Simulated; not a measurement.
**Quasiparticle gap of BP (honeycomb bilayer)**

Wanted: the gap of BP (honeycomb bilayer) with a many-body correction, and the time that it takes.

Method: PBEsol, then G0W0 on it, plane waves, PAW.

In doubt: masses and optical values from hybrid runs of this build are listed as unsure (in some of the runs), which bears on the screening that GW takes from such a start.

**1. The structure**

The cell holds 4 atoms: 2 B and 2 P. Its edges and angles: a = 3.192 Å, b = 3.192 Å, c = 30.200 Å, α = 90.0°, β = 90.0°, γ = 120.0°. Regions: layer 1 (BP-hc), 2 atoms (1 B and 1 P); layer 2 (BP-hc), 2 atoms (1 B and 1 P). Vacuum lies along c.

The structure was relaxed with PBEsol-D3(BJ). The runs that relaxed it are not among those shown. The Coulomb interaction is cut off across the vacuum.

The logs state that the PAW files were generated under PBE.

**2. Bands along the symmetry lines**

Levels along a band path and on the mesh show where this functional puts the band edges.

This step: DFT, PBEsol, plane waves, PAW; PAW set soft_1.

input.yaml reads:

```yaml
crystal:
  lattice:
    - [3.1917572081, 0.0, 0.0]
    - [-1.595878604, 2.7641428249, 0.0]
    - [0.0, 0.0, 30.2]
  atoms:
    - { symbol: B, position: [0.3333333333, 0.6666666667, 0.4424604449] }
    - { symbol: P, position: [0.6666666667, 0.3333333333, 0.4434499616] }
    - { symbol: B, position: [0.6666666667, 0.3333333333, 0.5568070282] }
    - { symbol: P, position: [0.0, 0.0, 0.5575395551] }
  periodic: [true, true, false]
kpoints:
  mp_grid: { grid: [9, 9, 1] }
  band_path:
    path:
      - [0, 0, 0]
      - [0.5, 0, 0]
      - [0.3333333333333, 0.3333333333333, 0]
      - [0, 0, 0]
    npoints: 10
hamiltonian:
  xc: pbesol
  pseudopotentials: { kind: paw, paw: { folder: soft_1 }, xc_functional: pbe }
scf:
  occupations: { method: fermi_dirac, width: 0.02 }
  n_extra_bands: 5
output:
  eigenvalues: true
  write_density: true
  write_potential: true
  elf: true
  volumetric_format: npy
```

On the command line:

```
> dft run input.yaml --threads 4 --pin off --max-ram 17510MiB --backend cpu --events-out ev --progress --plain --runs-dir out
```

Numbers of over 12 decimals in the logs are rounded to 6 here.

Output:

```text
scf.n_extra_bands = 5 over 8 filled bands (N_el = 16.0): the run solves 13 bands
Engine: dft, x86_64-unknown-linux-gnu
Pseudopotentials: kind: paw
Pseudopotential: B, paw, valence charge 3, recommended cutoff 420 eV (normal), soft_1/B.paw
Pseudopotential: P, paw, valence charge 5, recommended cutoff 420 eV (normal), soft_1/P.paw
Functional definition: PBEsol
  exchange = pbesol_x
  correlation = pbesol_c
Crystal: 4 atoms, lattice volume = 266.439 Å³
Basis set: ecut = 420 eV, 5273 PW (Γ)
Bands: 13, of which v1, the nominal top of the filled ones, is band 8 counted from 1 (7 counted from 0)
Symmetry: 6 space group operations
Space group: P3m1 (ITA 156), of the structure as read, at distance tolerance 6.4e-5 Å
k-points: 12 of 81 (time reversal used)
Non-local potential: B, projectors of the file, l = 0: 2, l = 1: 2, l = 2: 1
Non-local potential: P, projectors of the file, l = 0: 2, l = 1: 2, l = 2: 1
PAW form: soft (Blöchl's): semilocal exchange-correlation on the pseudo side does not see the compensation charge
PAW frozen core: B, regenerated for the run's functional, and the local potential with it (the file was generated under x = pbe(κ = 0.804, μ = 0.219515), c = pbe(β = 0.066725))
PAW frozen core: P, regenerated for the run's functional, and the local potential with it (the file was generated under x = pbe(κ = 0.804, μ = 0.219515), c = pbe(β = 0.066725))
PAW one-centre angular grid: B, 110 points (default); XC on 64 Gauss nodes
PAW one-centre angular grid: P, 110 points (default); XC on 64 Gauss nodes
Initial density: superposition of atomic densities (neutral atoms: chi_scale 0, normalization atom)
Initial wavefunctions: pseudopotential atomic-orbital guess
Functional: x = pbesol(κ = 0.804, μ = 0.123457), c = pbesol(β = 0.046)
SCF iter   1: F=—  HF=-1786.891989 eV  |F-HF|=—  |Δ(HF+E_count)|=         —  Δρ=3.91e-2  dr2=4.75e0  ethr=3.10e-3  ⟨swp⟩=14.5  Hψ=1993  notcnv=0
preconditioner: auto → LDOS  [metal: Δε(μ)=0.040 eV  Ē_g=10.780 eV  σ=0.020 eV  W_gap=0.47  n_scr=16 (ndim 8)  ℏωp=9.1 eV  f_vac=0.717  D(μ)=0.97/eV (n_scr^D=6)  β→1.0]
SCF iter   2: F=—  HF=-1786.186319 eV  |F-HF|=—  |Δ(HF+E_count)|=   7.06e-1  Δρ=2.64e-2  dr2=3.13e0  ethr=3.10e-3  ⟨swp⟩=5.4  Hψ=594  notcnv=0  defer=12
SCF iter   3: F=—  HF=-1785.278247 eV  |F-HF|=—  |Δ(HF+E_count)|=   9.08e-1  Δρ=3.72e-3  dr2=5.42e-2  ethr=3.10e-3  ⟨swp⟩=4.6  Hψ=531  notcnv=0  defer=11
SCF iter   4: F=—  HF=-1785.279736 eV  |F-HF|=—  |Δ(HF+E_count)|=   1.49e-3  Δρ=1.43e-3  dr2=3.97e-2  ethr=3.39e-4  ⟨swp⟩=3.8  Hψ=453  notcnv=0  defer=11
SCF iter   5: F=—  HF=-1785.275153 eV  |F-HF|=—  |Δ(HF+E_count)|=   4.58e-3  Δρ=7.41e-4  dr2=1.37e-2  ethr=2.48e-4  ⟨swp⟩=4.4  Hψ=349  notcnv=0  defer=11
SCF iter   6: F=—  HF=-1785.273581 eV  |F-HF|=—  |Δ(HF+E_count)|=   1.57e-3  Δρ=3.11e-4  dr2=1.61e-3  ethr=8.54e-5  ⟨swp⟩=3.2  Hψ=279  notcnv=0  defer=11
SCF iter   7: F=—  HF=-1785.273571 eV  |F-HF|=—  |Δ(HF+E_count)|=   9.76e-6  Δρ=8.40e-5  dr2=6.95e-5  ethr=1.00e-5  ⟨swp⟩=2.7  Hψ=309  notcnv=0  defer=11
SCF iter   8: F=—  HF=-1785.273594 eV  |F-HF|=—  |Δ(HF+E_count)|=   2.26e-5  Δρ=3.85e-5  dr2=8.59e-6  ethr=4.34e-7  ⟨swp⟩=3.2  Hψ=309  notcnv=0  defer=11
SCF iter   9: F=—  HF=-1785.273593 eV  |F-HF|=—  |Δ(HF+E_count)|=   6.54e-7  Δρ=1.70e-5  dr2=5.55e-7  ethr=5.37e-8  ⟨swp⟩=2.8  Hψ=238  notcnv=0  defer=11
SCF iter  10: F=—  HF=-1785.273594 eV  |F-HF|=—  |Δ(HF+E_count)|=   4.96e-7  Δρ=5.46e-6  dr2=2.00e-7  ethr=6.25e-10  ⟨swp⟩=16.3  Hψ=1221  notcnv=0
SCF iter  11: F=-1785.273594 eV  HF=-1785.273594 eV  |F-HF|=6.11e-9  |Δ(HF+E_count)|=   5.00e-9  Δρ=1.30e-6  dr2=4.33e-9  ethr=6.25e-10  ⟨swp⟩=3.8  Hψ=427  notcnv=0
SCF 1 converged in 11 iterations: F = -1785.273594 eV  dr2 = 4.33e-9
  greatest PAW one-centre occupation: 0.767 electrons in one spin orbital (limit 2), on the P atom at site 1 (counted from 0), in its partial waves of l = 0
NSCF: frozen V_eff on 31 k-points
WARN: The output density's exchange-correlation potential varies sharply where the density is thin. Do not read a vacuum level from v_tot or v_xc, or from such a field of the output density. On a cell that repeats whose density bears no net charge and no dipole along the vacuum's axis use v_es (v_loc + v_h of the components); under efield.dipole_correction with no amplitude use v_es + v_field, which holds any externa [...]
SCF converged after 11 iterations
Free energy (F): -1785.273594 eV
Harris-Foulkes:  -1785.273594 eV  (|F-HF|=6.11e-9)
Internal energy: -1785.273594 eV  (E = F + TS)
E sigma→0 (E₀):  -1785.273594 eV
Fermi energy:    -4.838744 eV
--- Per-component energies (eV) ---
  E_band       = -180.231223
  E_kinetic    = 236.245470
  E_local      = -14620.568445  (includes V_loc(G=0)·N_el)
  E_nonlocal   = 81.906142
  E_hartree    = 7170.286357
  E_xc         = -208.589310
  E_vxc        = -197.688546  (∫ρ·V_xc dr)
  E_paw        = -1236.715487  (= ΣΔE_a)
  E_vpaw       = -20.698326  (= ΣTr[D̂ρ^β])
  E_aug_tail   = 0.000012  (compensation charges beyond the density's cutoff)
  E_ewald      = 6792.040052
  E_core_change = 0.121614  (= ΣΔE_core)
  E_smearing   = -0.000000  (= −TS)
  E_closure    = 0.000000  (closes the sum)
  Σ components = -1785.273594   (vs F -1785.273594, Δ=0.00e0)
--- Band table (eV; the first three rows and the last of 12) ---
  k-point 0: bands = [... 4 lower, -6.9163, -6.9163, -6.7254, -6.7254, -1.3270 (-1.3271°), -0.6378, -0.6378, -0.5362, ... 1 higher]
  k-point 1: bands = [... 4 lower, -7.8362, -7.6258, -7.2761, -7.0740, -1.1656 (-1.1657°), -0.9780 (-0.9781°), -0.7069 (-0.7070°), -0.2765, ... 1 higher]
  k-point 2: bands = [... 4 lower, -9.3697, -7.9817, -7.8251, -7.7662, -1.6921, -1.3593, -0.3852 (-0.3853°), 0.0930, ... 1 higher]
  k-point 11: bands = [... 4 lower, -11.6852, -11.4918, -5.6644, -5.1772, -4.5003, -3.8992, 0.8515, 1.2351, ... 1 higher]
  ° read free of the cell's end (the report's vacuum.weakly_bound_levels)
```

Wall time 2 s (4 threads of Intel Xeon 6975P-C (Granite Rapids), shared host); peak memory 0.52 GiB.

Reading the cycles: dr2 is the Hartree energy of the density residual (eV), the measure of convergence; HF is the Harris–Foulkes estimate of the energy, which meets the free energy F at convergence.

Numbers from this step:

```
filled bands                    : 8
gap                             : 0.6770 eV
valence top at                  : K
conduction bottom at            : K
least direct gap                : 0.6770 eV
cell height                     : 30.2 Å
thickness between outer atoms   : 3.475 Å
ionisation potential (top face) : 5.272 eV
electron affinity (top face)    : 4.595 eV
```

Over mesh and path the gap is 0.677 eV, direct, at k = (0.333, 0.333, 0.000). The program's warnings for this run: xc potential rough in thin density.

The electronic bands at the labelled points (eV, zero at the top of the highest nominally filled band; v1 is the highest filled band, c1 the lowest empty one):

```tsv
point	v4	v3	v2	v1	c1	c2	c3	c4
Γ	-1.74	-1.74	-1.55	-1.55	3.85	4.54	4.54	4.64
halfway	-3.99	-2.98	-2.76	-2.45	3.32	3.67	4.67	5.06
M	-3.79	-3.56	-1.60	-0.89	1.31	1.72	2.64	3.04
halfway	-5.20	-4.96	-1.25	-0.56	1.33	1.55	4.64	5.03
K	-6.51	-6.31	-0.49	0.00	0.68	1.28	6.03	6.41
halfway	-3.95	-3.75	-3.64	-2.13	4.08	4.62	4.96	5.04
Γ	-1.74	-1.74	-1.55	-1.55	3.85	4.54	4.54	4.64
```

Valence density in the ca plane at fractional y = 0.333, with atoms of P and B within 0.2 Å of it. It is the smooth field of the valence electrons, not physical close to the nuclei.

Ten even steps from '0' (0.00 e/Å³) to '9' (0.77 e/Å³), each cell a mean:
```
00000000000000000001479962100248963100000000
00000000000000000002575674101258973100000000
00000000000000000002661374101256663100000000
00000000000000000002587774101258973100000000
00000000000000000001379852100247863100000000
00000000000000000001246531000135652100000000
00000000000000000000234421000135542100000000
00000000000000000001246531000136652100000000
```
Columns run along c (16.0 Å, from fractional 0.18 to 0.71 of the cell), rows up along a (3.2 Å). Atoms in or near the plane, at fractional coordinates: P at (0.44, 0.67), B at (0.56, 0.67).

Electrostatic potential energy in the ca plane at fractional y = 0.333, with atoms of P and B within 0.2 Å of it. With pseudopotentials it is smooth inside the atoms' cores, unlike the true potential.

Ten even steps from '0' (-46 eV) to '9' (0 eV), each cell a mean:
```
99999999999999999999863478999987678999999999
99999999999999999998610027999861048999999999
99999999999999999998500016999840017999999999
99999999999999999998610037999862148999999999
99999999999999999999864578999987789999999999
99999999999999999999987889999987789999999999
99999999999999999999988899999987678999999999
99999999999999999999987889999987789999999999
```
Columns run along c (16.0 Å, from fractional 0.18 to 0.71 of the cell; values clipped at the 3rd and 97th percentile), rows up along a (3.2 Å). Atoms in or near the plane, at fractional coordinates: P at (0.44, 0.67), B at (0.56, 0.67).

**3. The quasiparticle correction**

G0W0 replaces the xc potential by a self-energy built once from the orbitals of the start. Levels are corrected in the window of bands that the input names, at points of the mesh.

This step: G0W0 on PBEsol, plane waves, PAW; PAW set soft_1.

input.yaml, the sections that differ from step 2:

```yaml
kpoints:
  mp_grid: { grid: [6, 6, 1] }
scf:
  occupations: { method: fixed }
  convergence: { dr2_threshold: 1.0e-10 }
gw:
  n_empty_bands: 392
  ecut_chi: 75.0
  qp_bands: [v2, c2]
  qp_kpoints: band_edges
  screening: { model: contour_deformation }
# crystal, hamiltonian: as in step 2
# output: removed
```

Output:

```text
[...]
Crystal: 4 atoms, lattice volume = 266.439 Å³
Basis set: ecut = 420 eV, 5273 PW (Γ)
Bands: 12, of which v1, the nominal top of the filled ones, is band 8 counted from 1 (7 counted from 0)
[... 1 set-up line as in the run before ...]
[...]
k-points: 7 of 36 (time reversal used)
[...]
SCF iter   1: F=—  HF=-1786.865726 eV  |F-HF|=—  |Δ(HF+E_count)|=         —  Δρ=3.88e-2  dr2=4.67e0  ethr=3.10e-3  ⟨swp⟩=7.6  Hψ=694  notcnv=0  defer=11
[...]
SCF iter  15: F=-1785.257171 eV  HF=-1785.257171 eV  |F-HF|=2.05e-11  |Δ(HF+E_count)|=  8.03e-11  Δρ=9.45e-8  dr2=2.99e-11  ethr=1.00e-12  ⟨swp⟩=10.7  Hψ=701  notcnv=0
SCF 1 converged in 15 iterations: F = -1785.257171 eV  dr2 = 2.99e-11
[...]
NSCF: frozen V_eff on 7 k-points
G₀W₀ screening: q 1/7
[... further progress lines ...]
SCF converged after 15 iterations
Free energy (F): -1785.257171 eV
[...]
Internal energy: -1785.257171 eV  (E = F + TS)
E sigma→0 (E₀):  -1785.257171 eV
Fermi energy:    -5.127817 eV
[...]
--- Band table (eV; the first three rows and the last of 7) ---
  k-point 0: bands = [... 4 lower, -6.9708, -6.9708, -6.6709, -6.6709, -1.3382 (-1.3384°), -0.6878, -0.6878, -0.5303]
  k-point 1: bands = [... 4 lower, -8.4762, -8.1556, -7.6719, -7.3599, -1.4013 (-1.4012°), -1.0594 (-1.0594°), -0.7242, 0.0149]
  k-point 2: bands = [... 4 lower, -8.6404, -8.3852, -8.3197, -6.9084, -2.3672, -2.1617, -1.7622, -1.1353]
  k-point 6: bands = [... 4 lower, -11.7392, -11.4386, -5.6892, -5.1278, -4.5528, -3.8713, 0.8275, 1.2747]
  ° read free of the cell's end (the report's vacuum.weakly_bound_levels)
--- G₀W₀: contour deformation, 7 samples at zero and on the imaginary axis and 2 off it, 36 q-points, 392 empty bands' worth ---
  eigenvalues of the whole cell's RPA ε∞ on this k-mesh (on a slab, of 1 + 4πα/V) = 1.1796, 7.1347, 7.1347; static W/v taken at q = 0 is 0.347675
  gw.qp_kpoints: band_edges: 5 of 7 stored k-points solved, in 1 pass; an edge of the gap read off the rows below is read off those points alone
    valence top: of the k-points left out ik 2 came nearest to being solved in a further pass, in band 8 (counted from 1, as in the quasiparticle table): it holds the edge there only if its correction is more favourable than any solved in that band by at least 1.781 eV; those differ by 0.072 eV
    conduction bottom: of the k-points left out ik 2 came nearest to being solved in a further pass, in band 9 (counted from 1, as in the quasiparticle table): it holds the edge there only if its correction is more favourable than any solved in that band by at least 1.924 eV; those differ by 0.500 eV
  `?` marks the rows in doubt; gw_qp.tsv's column doubts and the gw_qp event give each row's grounds
    ik  band        ε_KS         Σx   Σc(E_QP)       V_xc       Z   E_QP_lin       E_QP  E_QP is
     0     7     -6.6709   -17.7933     2.3490   -15.1579  0.6539    -6.9712    -6.9573  root
     0     8     -6.6709   -17.7933     2.3490   -15.1579  0.6539    -6.9712    -6.9573  root
     0     9     -1.3382    -2.4541    -2.9260    -5.3730  0.7237    -1.3454    -1.3454  root
     0    10     -0.6878    -7.7771    -5.0111   -13.3093  0.6372    -0.0587    -0.1666  root ?
     1     7     -7.6719   -17.7768     2.5752   -14.9075  0.6377    -7.9810    -7.9661  root
     1     8     -7.3599   -17.7872     2.5536   -14.9326  0.6432    -7.6761    -7.6609  root
     1     9     -1.4013    -7.4927    -4.7638   -12.7493  0.6506    -0.8332    -0.9085  root ?
     1    10     -1.0594    -6.8675    -4.5442   -11.8702  0.6547    -0.5485    -0.6009  root ?
     3     7     -6.7856   -13.5987     1.4973   -11.8610  0.6310    -7.0365    -7.0260  root
     3     8     -6.0573   -13.3944     1.1169   -12.0456  0.6426    -6.2969    -6.2892  root
     3     9     -3.8840    -7.5617    -3.4631   -11.2678  0.6584    -3.6328    -3.6410  root
     3    10     -3.4444    -7.5988    -3.6255   -11.4949  0.6442    -3.1690    -3.1737  root
     5     7     -7.1155   -13.4466     1.6473   -11.5587  0.6236    -7.3648    -7.3561  root
     5     8     -5.8871   -13.5973     1.0275   -12.3388  0.6447    -6.1256    -6.1180  root
     5     9     -3.5890    -7.5061    -3.6191   -11.3918  0.6513    -3.3124    -3.3224  root
     5    10     -2.7939    -7.7587    -3.9785   -12.0190  0.6327    -2.5005    -2.5122  root
     6     7     -5.6892   -12.8924     0.4688   -12.2612  0.6543    -5.8548    -5.8515  root
     6     8     -5.1278   -13.6559     0.7224   -12.7049  0.6526    -5.3638    -5.3564  root
     6     9     -4.5528    -7.6197    -3.2023   -11.0765  0.6545    -4.2887    -4.2983  root
     6    10     -3.8713    -8.4137    -3.2082   -11.8558  0.6554    -3.6297    -3.6373  root
```

It took 47 s on 4 threads; peak memory 3.3 GiB; 3 min of CPU time.

Numbers from this step:

* bands summed: 400
* plane waves in the screening matrix: 379
* q-points in the mesh: 36
* G0W0 gap over the corrected points: 1.058 eV
* k of the valence top: 0.3333, 0.3333, 0
* k of the conduction bottom: 0.3333, 0.3333, 0
* starting gap on the mesh: 0.5750 eV
* Z at the valence top: 0.6526
* Z at the conduction bottom: 0.6545
* least direct G0W0 gap over the corrected points: 1.058 eV

Over 5 of 7 irreducible mesh points the G0W0 gap is 1.058 eV, direct, at k = (0.333, 0.333, 0.000). The PBEsol gap of this run on the mesh is 0.575 eV. The two states that bound the G0W0 gap lie that far apart at the start, so the correction of the gap is 1.058 − 0.575 = +0.483 eV. The start of this run differs from the step before in mesh (9×9×1 and 6×6×1). The program marks 3 of the 20 corrected levels as in doubt (energies apart, Σc rises), neither edge state among them.

Labels follow the order of the start: v1 is the top filled band, c1 the lowest empty one; levels that stay degenerate share a row, the window can cut a multiplet, doubted levels are not marked in this list, bands outside the window were not corrected, and the list may be a part of the corrected levels. The levels before and after the correction (eV, zero at the valence-band top of each column):

```tsv
	conduction bottom	valence top
Kohn-Sham	0.58	0.00
G0W0	1.06	0.00
```

```tsv
	level	occupation	energy (eV)
Kohn-Sham	(0.333 0.333 0) v2	2	-0.561
Kohn-Sham	(0.333 0.333 0) v1	2	0.000
Kohn-Sham	(0.333 0.333 0) c1	0	0.575
Kohn-Sham	(0.333 0.333 0) c2	0	1.257
G0W0	(0.333 0.333 0) v2	2	-0.495
G0W0	(0.333 0.333 0) v1	2	0.000
G0W0	(0.333 0.333 0) c1	0	1.058
G0W0	(0.333 0.333 0) c2	0	1.719
```

The parts of the quasiparticle energy for the two states that bound the G0W0 gap, in eV on the run's own scale (QP = start + Σx + Σc − Vxc, with Σc at the quasiparticle energy):

```tsv
edge	k	band	start	Σx	Σc	Vxc	Z	QP
valence top	(0.333, 0.333, 0.000)	8	−5.128	−13.656	0.722	−12.705	0.653	−5.356
conduction bottom	(0.333, 0.333, 0.000)	9	−4.553	−7.620	−3.202	−11.076	0.654	−4.298
```

**4. Side by side**

Each gap is the least one over the points named; times are wall times on shared hosts, not benchmarks. A G0W0 time includes the run's own self-consistent start. Rows marked * are further runs, not shown as steps, whose inputs differ from the G0W0 step on the same start in the columns given; solver thresholds can differ too. Rows marked ? have an edge level that the program doubts.

```tsv
level	mesh	files, cutoff	bands summed, screening	points	gap (eV)	valence top	conduction bottom	least direct gap (eV)	time
PBEsol	9×9×1	soft_1 PAW, 420 eV	-	mesh and path	0.677	(0.333, 0.333, 0.000)	(0.333, 0.333, 0.000)	0.677	2 s
G0W0@PBEsol*?	6×6×1	soft_1 PAW, 420 eV	166, 41 eV	5 of 7 irreducible mesh points	1.035	(0.333, 0.333, 0.000)	(0.333, 0.333, 0.000)	1.035	10 s
G0W0@PBEsol	6×6×1	soft_1 PAW, 420 eV	400, 75 eV	5 of 7 irreducible mesh points	1.058	(0.333, 0.333, 0.000)	(0.333, 0.333, 0.000)	1.058	47 s
```

**5. Outcome**

```
PBEsol gap over mesh and path                       : 0.677 eV, direct, at k = (0.333, 0.333, 0.000)
G0W0@PBEsol gap over 5 of 7 irreducible mesh points : 1.058 eV, direct, at k = (0.333, 0.333, 0.000)
GW settings                                         : 6×6×1 mesh, 392 empty bands, screening to 75 eV, PAW set soft_1 files
known limits                                        : finite bands, screening cutoff and k mesh; no spin-orbit coupling in G0W0
```

In words: Over 5 of 7 irreducible mesh points the G0W0 gap is 1.058 eV, direct, at k = (0.333, 0.333, 0.000). The PBEsol gap of this run on the mesh is 0.575 eV. The two states that bound the G0W0 gap lie that far apart at the start, so the correction of the gap is 1.058 − 0.575 = +0.483 eV. The valence state moves by −5.356 − (−5.128) = −0.228 eV and the conduction state by −4.298 − (−4.553) = +0.255 eV, on the run's own scale; how far single levels stand from their limit in bands is not shown. Both edges that PBEsol shows over mesh and path lie at k points where levels were corrected. Levels at other points were not corrected, so a lower G0W0 gap elsewhere in the zone is not ruled out. From 166 bands and 41 eV to 400 bands and 75 eV the gap moves by 1.058 − 1.035 = +0.023 eV; bands and screening cutoff rise together, so their parts are not told apart. Two runs can't test a law of convergence, so the limit is not known. G0W0 on other starts in this series, not shown as steps and not all at these settings: 1.454 eV on HSE06 (6×6×1, soft_1 PAW, 190 bands, 45 eV). For the G0W0 step: the program marks 3 of the 20 corrected levels as in doubt (energies apart, Σc rises), neither edge state among them. The G0W0 runs are scalar-relativistic. No pair of G0W0 runs that differ in the mesh alone is shown (6×6×1 is a supercell whose nearest images lie 19 Å apart), so the error from the mesh is not known here. G0W0 is shown with one set of atomic data (soft_1 PAW), so the error from the files is not known here.

[Paths, hosts, dates, memory and timing lines, banners, echoed tables and standing remarks are left out of the program output.]

[Logs are printed without paths, hosts, clocks, repeated set-up lines and the standing remarks that a program may print on its own settings, such as how far it seeks lower states.]

[Runs of the session that timed out or met a known fault of the program may be left out.]

[Cells called generated may have been cut or substituted from an entry of the Crystallography Open Database or the Materials Project.]

[Hosts, paths, dates, database ids (printed as entryN), source tags and the programs' standing remarks are cut or masked in the printed files.]
